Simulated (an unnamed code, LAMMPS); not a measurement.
# What went wrong? liquid propylene carbonate at 300 K (117 atoms)

Program: the unnamed code. The cell: 36 C, 27 O and 54 H.

Input file input.yaml:

```yaml
crystal:
  lattice:
    - [10.83035, 0.0, 0.0]
    - [0.0, 10.83035, 0.0]
    - [0.0, 0.0, 10.83035]
  atoms:
    - { symbol: C, position: [0.00044, 0.27196, 0.44812] }
    - { symbol: C, position: [0.96673, 0.14863, 0.50146] }
    - { symbol: C, position: [0.90278, 0.07405, 0.40379] }
    - { symbol: O, position: [0.00928, 0.04326, 0.33435] }
    - { symbol: C, position: [0.09711, 0.01466, 0.42128] }
    - { symbol: O, position: [0.1751, 0.93725, 0.39552] }
    - { symbol: O, position: [0.08103, 0.08224, 0.52753] }
    - { symbol: H, position: [0.07314, 0.25628, 0.37667] }
    - { symbol: H, position: [0.0467, 0.32591, 0.51808] }
    - { symbol: H, position: [0.9294, 0.3276, 0.41508] }
    - { symbol: H, position: [0.90405, 0.15659, 0.58437] }
    - { symbol: H, position: [0.86805, 0.99061, 0.44488] }
    - { symbol: H, position: [0.83194, 0.13107, 0.35918] }
    - { symbol: C, position: [0.57191, 0.81091, 0.9671] }
    - { symbol: C, position: [0.70357, 0.85335, 0.94119] }
    - { symbol: C, position: [0.78012, 0.74265, 0.9128] }
    - { symbol: O, position: [0.8718, 0.78905, 0.82764] }
    - { symbol: C, position: [0.82048, 0.89602, 0.77984] }
    [... 93 atom lines left out ...]
    - { symbol: H, position: [0.18542, 0.79324, 0.69396] }
    - { symbol: H, position: [0.14094, 0.70744, 0.83097] }
    - { symbol: H, position: [0.06375, 0.6883, 0.69252] }
    - { symbol: H, position: [0.33468, 0.62401, 0.72674] }
    - { symbol: H, position: [0.22896, 0.47914, 0.83886] }
    - { symbol: H, position: [0.09781, 0.48097, 0.74211] }
kpoints:
  mp_grid: { grid: [1, 1, 1] }
hamiltonian:
  xc: pbe
  dispersion: d4
scf:
  occupations: { method: gaussian, width: 0.025 }
  eigensolver: { kind: { support_functions: { accuracy: medium, spacing: 0.45 } } }
  max_iter: 75
output:
  forces: true
```

On the command line:

```console
> dft run input.yaml --threads 4 --pin off --max-ram 8192MiB --backend cpu --events-out ev --progress --plain --runs-dir out
```

Numbers of over 12 decimals in the logs are rounded to 6 here.

The log of the run:

```text
Warning: scf.eigensolver.kind.support_functions: disabling space-group detection — the functions' gradient is summed over unrotated k-points, so no spatial operation reduces the k-mesh or symmetrises the density; time reversal is kept, so that k and −k are solved as one point where they differ and the mesh holds both, and exact exchange and, on two spinor components, a DFT+U term hold to it where the run has them: [...]
Warning: basis.ecutwfc = 464 eV, auto-derived: no grid that the accuracy of the support functions lays serves the files at the lower one that their records recommend; a deck with other species or settings can derive another value
settings of this run that can trade accuracy for cost: scf.eigensolver.kind.support_functions [...]
Engine: dft, x86_64-unknown-linux-gnu
Pseudopotentials: kind: paw
Pseudopotential: C, paw, valence charge 4, recommended cutoff 420 eV (normal), C.paw
Pseudopotential: O, paw, valence charge 6, recommended cutoff 420 eV (normal), O.paw
Pseudopotential: H, paw, valence charge 1, recommended cutoff 420 eV (normal), H.paw
Functional definition: PBE
  parameter kappa = 0.804
  parameter beta = 0.066725
  exchange = pbe_x(kappa = kappa, mu = beta*pi^2/3)
  correlation = pbe_c(beta = beta)
Crystal: 117 atoms, lattice volume = 1270.362 Å³
Basis set: ecut = 464 eV, 28671 PW (Γ), exchange–correlation on 160×160×160 points (8 copies of the dense FFT grid, shifted against one another)
Bands: 216, of which v1, the nominal top of the filled ones, is band 180 counted from 1 (179 counted from 0)
Symmetry: 1 space group operations
k-points: 1
Non-local potential: C, projectors of the file, l = 0: 2, l = 1: 2, l = 2: 1
Non-local potential: O, projectors of the file, l = 0: 2, l = 1: 2, l = 2: 1
Non-local potential: H, projectors of the file, l = 0: 2, l = 1: 1
PAW form: soft (Blöchl's): semilocal exchange-correlation on the pseudo side does not see the compensation charge
PAW one-centre angular grid: C, 110 points (default); XC on 64 Gauss nodes
PAW one-centre angular grid: O, 110 points (default); XC on 64 Gauss nodes
PAW one-centre angular grid: H, 110 points (default); XC on 64 Gauss nodes
Initial density: superposition of atomic densities (chi_scale 0.1, normalization cell, long waves kept (reshape's long-wave potential 0.89 eV rms))
Initial wavefunctions: pseudopotential atomic-orbital guess
Functional: x = pbe(κ = 0.804, μ = 0.219515), c = pbe(β = 0.066725)
SCF iter   1: F=—  HF=-25229.851370 eV  |F-HF|=—  |Δ(HF+E_count)|=         —  Δρ=1.18e-1  dr2=2.03e2  ethr=1.00e-1
preconditioner: auto → Resta (q_TF=auto, 2.211 Å⁻¹)  ε∞=6.9  [insulator: Δε(μ)=5.374 eV  Ē_g=15.813 eV  σ=0.025 eV  W_gap=1.00  n_scr=250 (ndim 8)  ℏωp=19.3 eV  f_vac=0.147  D(μ)=0.00/eV (n_scr^D=0)  ε∞_Penn≈2.5]
SCF iter   2: F=—  HF=-25197.558376 eV  |F-HF|=—  |Δ(HF+E_count)|=    3.23e1  Δρ=6.12e-2  dr2=3.54e1  ethr=5.64e-2
SCF iter   3: F=—  HF=-25191.974369 eV  |F-HF|=—  |Δ(HF+E_count)|=    5.58e0  Δρ=3.60e-2  dr2=1.58e1  ethr=9.84e-3  κ⁻¹=1.0e0(r=1)
SCF iter   4: F=—  HF=-25189.110570 eV  |F-HF|=—  |Δ(HF+E_count)|=    2.86e0  Δρ=1.43e-2  dr2=3.36e0  ethr=4.39e-3  κ⁻¹=4.4e-1(r=2)
SCF iter   5: F=—  HF=-25188.847870 eV  |F-HF|=—  |Δ(HF+E_count)|=   2.63e-1  Δρ=4.55e-3  dr2=3.96e-1  ethr=9.33e-4  κ⁻¹=2.3e-2(r=3)
SCF iter   6: F=—  HF=-25188.934046 eV  |F-HF|=—  |Δ(HF+E_count)|=   8.62e-2  Δρ=2.46e-3  dr2=1.16e-1  ethr=1.10e-4  κ⁻¹=5.7e-3(r=4)
SCF iter   7: F=—  HF=-25188.997042 eV  |F-HF|=—  |Δ(HF+E_count)|=   6.30e-2  Δρ=1.43e-3  dr2=3.40e-2  ethr=3.23e-5  κ⁻¹=1.8e-3(r=5)
SCF iter   8: F=—  HF=-25189.006632 eV  |F-HF|=—  |Δ(HF+E_count)|=   9.59e-3  Δρ=5.39e-4  dr2=5.98e-3  ethr=9.44e-6  κ⁻¹=2.5e-4(r=6)
SCF iter   9: F=—  HF=-25189.011346 eV  |F-HF|=—  |Δ(HF+E_count)|=   4.71e-3  Δρ=3.42e-4  dr2=2.05e-3  ethr=1.66e-6  κ⁻¹=9.6e-5(r=7)
SCF iter  10: F=—  HF=-25189.013710 eV  |F-HF|=—  |Δ(HF+E_count)|=   2.36e-3  Δρ=1.25e-4  dr2=3.87e-4  ethr=5.68e-7  κ⁻¹=4.3e-5(r=7)
SCF iter  11: F=—  HF=-25189.015362 eV  |F-HF|=—  |Δ(HF+E_count)|=   1.65e-3  Δρ=4.96e-5  dr2=7.41e-5  ethr=1.07e-7  κ⁻¹=1.8e-5(r=7)
SCF iter  12: F=—  HF=-25189.016618 eV  |F-HF|=—  |Δ(HF+E_count)|=   1.26e-3  Δρ=3.55e-5  dr2=2.58e-5  ethr=2.06e-8  κ⁻¹=7.2e-5(r=7)
SCF iter  13: F=—  HF=-25189.017584 eV  |F-HF|=—  |Δ(HF+E_count)|=   9.66e-4  Δρ=1.96e-5  dr2=7.39e-6  ethr=7.15e-9  κ⁻¹=9.1e-5(r=7)
SCF iter  14: F=-25189.018348 eV  HF=-25189.018349 eV  |F-HF|=6.55e-7  |Δ(HF+E_count)|=   7.65e-4  Δρ=8.55e-6  dr2=1.64e-6  ethr=2.05e-9
SCF 1 converged in 14 iterations: F = -25189.027162 eV  dr2 = 1.64e-6
[...]
SCF converged after 14 iterations
Stability not checked: this state was not tested for a lower state beside it, because the mixer in use, unlike msr1, does not test its closes by its own steps (another_mixer; see scf.mixing.algorithm and scf.lower_state_search)
Free energy (F): -25189.027162 eV
Harris-Foulkes:  -25189.027162 eV  (|F-HF|=6.55e-7)
Internal energy: -25189.027162 eV  (E = F + TS)
E sigma→0 (E₀):  -25189.027162 eV
Fermi energy:    1.396228 eV
--- Per-component energies (eV) ---
  E_band       = -3094.199783
  E_kinetic    = 9033.785754
  E_local      = -31266.140475  (includes V_loc(G=0)·N_el)
  E_nonlocal   = 2123.160885
  E_softening  = -3.909735  (part of E_nonlocal)
  E_grid_corr  = -13.695914  (part of E_nonlocal)
  E_hartree    = 11787.381085
  E_xc         = -4268.871354
  E_vxc        = -5385.268219  (∫ρ·V_xc dr)
  E_paw        = -7805.348089  (= ΣΔE_a)
  E_vpaw       = -1174.504814  (= ΣTr[D̂ρ^β])
  E_aug_tail   = 0.002704  (compensation charges beyond the density's cutoff)
  E_ewald      = -4787.223529
  E_disp       = -5.765329  (pairwise vdW)
  E_smearing   = -0.000000  (= −TS)
  E_closure    = -0.000000  (closes the sum)
  E_support_correction = -0.008813  (second-order, or where that is not computed along the SCF)
  E_support_correction_error = 8.9e-8  (of E_support_correction; not in F)
  Σ components = -25189.027162   (vs F -25189.027162, Δ=0.00e0)
--- Forces (eV/Å), atoms counted from 1 ---
  atom   1  C      2.88066089    -0.18742732     0.71395726
  atom   2  C     -2.08227756     1.52827797     1.26666008
  atom   3  C      0.21132268     1.15644613     1.55105456
  atom   4  O      0.92230998     0.13004859    -0.55738043
  atom   5  C      0.81042258    -0.91176172    -1.20737363
  atom   6  O      0.41406702     1.87211741     0.35954379
  atom   7  O      0.39328832    -1.02499853    -1.72770651
  atom   8  H     -0.66460088     0.40296759     0.19385797
  atom   9  H      0.30678106     0.24173172     0.46713095
  atom  10  H     -1.73672669     0.68482779    -0.81710657
  atom  11  H      1.09673954    -0.13438659    -0.26988227
  atom  12  H     -0.78266867    -0.50239109     0.06578378
  atom  13  H      0.37241692    -0.45386333    -0.47428299
  atom  14  C      0.31444751     2.27224538    -0.28200759
[...]
atom 116  H      0.30896740    -0.72966308     0.22232529
  atom 117  H     -0.84547207    -0.25722710    -0.08825580
  max |Σ_I F_I| component: 3.45e0 eV/Å
--- Band table (eV) ---
  k-point 0: bands = ["-24.7333", "-24.6007", "-24.2999", "-24.2208", [... 172 levels ...], "-1.5008", "-1.4600", "-1.4147", "-1.1790", "3.9714", "4.0389", "4.3853", "4.4332", "4.4693", "4.5025", "4.5829", "4.6299"]
  guard bands above this table: 28 of the run's 216 bands (output.publish_guard_bands: true publishes all)
settings of this run that can trade accuracy for cost: scf.eigensolver.kind.support_functions [...]
```

Run time: 33 s. Hardware: 4 threads of AMD EPYC 9R45, shared host; peak memory 1.7 GiB; 1.7 min of CPU time.

Against a sound run (Kohn-Sham DFT, PBE+D4, PAW (set soft_2), plane waves):

- r.m.s. difference of force components: 340.9 meV/Å
- longest difference of force vectors: 1475 meV/Å
- force difference over r.m.s. force: 31.42 %
- energy difference: 136.3 meV/atom

Q: Name the fault and the fix.

A grid far too coarse: support_functions.accuracy = "medium" and support_functions.spacing = 0.45.

The fix is to leave the spacing at the level's default.

The run converged all the same, so the exit status doesn't show the fault.

[Logs are printed without paths, hosts, clocks, repeated set-up lines and the standing remarks that a program may print on its own settings, such as how far it seeks lower states.]

[Hosts, paths, dates, database ids (printed as entryN), source tags and the programs' standing remarks are cut or masked in the printed files.]
